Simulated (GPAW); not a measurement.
# Screening of a field by 1T-SrBr2 monolayer, part 2 of 2

Wanted: the out-of-plane polarisability of 1T-SrBr2 monolayer.

GPAW 26.7.0; GPAW, PAW setups; layer in a repeated cell with vacuum, relaxation of atoms and in-plane cell (the session's first sound run).

So far. Step 5 (In a field): The dipole is now -0.0412 e Å, against 2.1e-4 in the run without a field. Step 8 (Field on): The dipole is now 0.0412 e Å, against 2.1e-4 in the run without a field.

## (9) Field on

run.py

```python
import json
import numpy as np
from ase import Atoms
from gpaw import GPAW, PW
from gpaw.external import ConstantElectricField

slab = Atoms(
    ['Br', 'Sr', 'Br'],
    positions=[
        [2.31036, 1.33389, 8.00000],
        [0.00000, -0.00000, 9.55736],
        [0.00000, 2.66777, 11.11472]],
    cell=[[4.62072, 0.0, 0.0], [-2.31036, 4.00167, 0.0], [0.0, 0.0, 19.1147]],
    pbc=[True, True, False])

slab.calc = GPAW(mode=PW(400), xc='PBE', kpts={'size': (9, 9, 1), 'gamma': True},
                 occupations={'name': 'fermi-dirac', 'width': 0.05}, nbands='160%',
                 convergence={'density': 1e-05}, maxiter=200,
                 poissonsolver={'dipolelayer': 'xy'},
                 external=ConstantElectricField(0.2, [0, 0, 1]),
                 symmetry={'tolerance': 1e-3}, txt='slab.txt')
result = {}
energy = slab.get_potential_energy()
fermi = slab.calc.get_fermi_level()
v = slab.calc.get_electrostatic_potential().mean((0, 1)) - fermi
n = slab.calc.get_pseudo_density().mean((0, 1))
L = slab.cell[2, 2]
z = np.arange(len(v)) * L / len(v)
low, high = slab.positions[:, 2].min(), slab.positions[:, 2].max()
below, above = np.interp([low - 5.8, high + 5.8], z, v)
slopes = [np.interp(x, z, np.gradient(v, z)) for x in (low - 5.8, high + 5.8)]
eps = np.array([[slab.calc.get_eigenvalues(k, s) for k in range(len(slab.calc.get_ibz_k_points()))]
                for s in range(slab.calc.get_number_of_spins())]) - fermi
top, bottom = eps[eps < 0].max(), eps[eps > 0].min()
dipole = slab.get_dipole_moment()[2]
print(f'energy {energy:.4f} eV, Fermi level {fermi:.4f} eV, dipole {dipole:.5f} e A')
print(f'potential 5.8 A off the faces, from the Fermi level: lower {below:.4f} eV, upper {above:.4f} eV')
print(f'slope of the potential there: lower {slopes[0]:.5f}, upper {slopes[1]:.5f} eV/A')
print(f'nearest levels on the mesh: {top:.4f} and {bottom:.4f} eV')
print('magnetic moment', round(slab.get_magnetic_moment(), 3))
result.update(energy=energy, fermi=fermi, dipole=dipole, below=below, above=above, slopes=slopes, edges=[top, bottom],
              z=z.tolist(), v=v.tolist(), n=n.tolist(), positions=slab.positions.tolist(),
              forces=slab.get_forces(apply_constraint=False).tolist(), moments=slab.get_magnetic_moments().tolist())
json.dump(result, open('result.json', 'w'))
```

Launch:

```sh
$ OMP_NUM_THREADS=1 OPENBLAS_NUM_THREADS=1 python run.py
```

Wall time 37 s (1 thread of Intel Xeon Platinum 8559C (Emerald Rapids), shared host); peak memory 0.34 GiB.

The dipole is now 0.0823 e Å, against 2.1e-4 in the run without a field.

## (10) In a field

Edit run.py of step 9 so:

```diff
@@ -19,3 +19,3 @@
                  poissonsolver={'dipolelayer': 'xy'},
-                 external=ConstantElectricField(0.2, [0, 0, 1]),
+                 external=ConstantElectricField(0.3, [0, 0, 1]),
                  symmetry={'tolerance': 1e-3}, txt='slab.txt')
```

Elapsed: 37 s, on 1 thread; peak memory 0.34 GiB.

Table of electrostatic potential energy of an electron (without an applied field's), less the Fermi level, planar mean by z:

```
z (Å)  electrostatic potential energy of an electron (without an applied field's), less the Fermi level, planar mean (eV)
    0                                                                                                                5.43
    1                                                                                                                6.04
    2                                                                                                                6.04
    3                                                                                                                6.04
    4                                                                                                                6.04
    5                                                                                                                6.03
    6                                                                                                                5.97
    7                                                                                                                4.57
    8                                                                                                               -6.89
    9                                                                                                               -3.64
   10                                                                                                               -5.16
   11                                                                                                               -7.39
   12                                                                                                                2.93
   13                                                                                                                4.75
   14                                                                                                                4.83
   15                                                                                                                4.83
   16                                                                                                                4.83
   17                                                                                                                4.83
   18                                                                                                                4.83
   19                                                                                                                5.23
```

The dipole is now 0.124 e Å, against 2.1e-4 in the run without a field.

## (11) The series

The members are put on one axis.

This step: induced dipole against applied field (GPAW 26.7.0).

The dipole along the normal by field:

| field (V/Å) | dipole along the normal (e·Å) |
| --- | --- |
| -0.200 | -0.0823 |
| -0.100 | -0.0412 |
| -0.050 | -0.0206 |
| 0.000 | 2.1e-4 |
| 0.050 | 0.0206 |
| 0.100 | 0.0412 |
| 0.200 | 0.0823 |
| 0.300 | 0.124 |

## (12) A changed run

One more run, with changed settings.

This step: GPAW, PAW setups; slab in vacuum (GPAW 26.7.0).

Edit run.py of step 10 so:

```diff
@@ -17,5 +17,5 @@
                  occupations={'name': 'fermi-dirac', 'width': 0.05}, nbands='160%',
-                 convergence={'density': 1e-05}, maxiter=200,
+                 convergence={'density': 1e-05}, maxiter=50,
                  poissonsolver={'dipolelayer': 'xy'},
-                 external=ConstantElectricField(0.3, [0, 0, 1]),
+                 external=ConstantElectricField(1.5, [0, 0, 1]),
                  symmetry={'tolerance': 1e-3}, txt='slab.txt')
```

Run time: 66 s. Hardware: 1 thread; peak memory 0.34 GiB.

The run finished. A setting was moved off its sound value on purpose, so it serves as a test and not as the result.

The fault put into the input: a field far too strong (field = 1.5).

Side by side:

```csv
quantity,this run,sound run,difference
dipole along the normal (e·Å),0.80887,2.106e-4,0.809
```

The two runs differ clearly in the dipole along the normal: 0.809 e·Å against 2.1e-4 e·Å.

## (13) What came out

```yaml
work_function_both_faces_fermi_level_placed_in_the_gap_by_the_smearing: 5.09 eV
ionisation_energy_from_the_upper_face_highest_filled_level_on_the_mesh: 7.49 eV
electron_affinity_from_the_upper_face_lowest_empty_kohn_sham_level_on_the_mesh: 2.49 eV
dipole_along_the_normal: 2.1e-4 e Å
induced_dipole_per_field: 0.412 e Å per V/Å
out_of_plane_polarisability_per_area_alpha_eps_0_a: 4.03 Å
```

The field induces 0.412 e Å per V/Å, a polarisable thickness α/(ε0 A) of 4.03 Å beside 3.11 Å between the outermost nuclei. A perfect conductor would give the distance between its two image planes; a dielectric of thickness t gives t(1 - 1/ε). The levels nearest the Fermi level on the mesh lie 5.00 eV apart, so the slab is gapped there: the smearing puts the Fermi level inside the gap, and from either face the ionisation energy is the work function plus 2.4 eV. Both are Kohn-Sham levels on the mesh, and semilocal gaps are too small, so the affinity tends to come out too large and the ionisation energy too small. The induced dipole is linear in the field over this range. The starting lattice was a guess from atomic radii; the relaxation moved it by 9 %. The small printed dipole stands for a step of -2.1 meV from the lower to the upper face, and the probes find -2.3 meV; values this small are near the numerical noise of both. The layer's cell and atoms come from the relaxation; spin-orbit coupling and temperature are left out.

[Logs are printed without paths, hosts, clocks, repeated set-up lines and the standing remarks that a program may print on its own settings, such as how far it seeks lower states.]

[Hosts, paths, dates, database ids (printed as entryN), source tags and the programs' standing remarks are cut or masked in the printed files.]
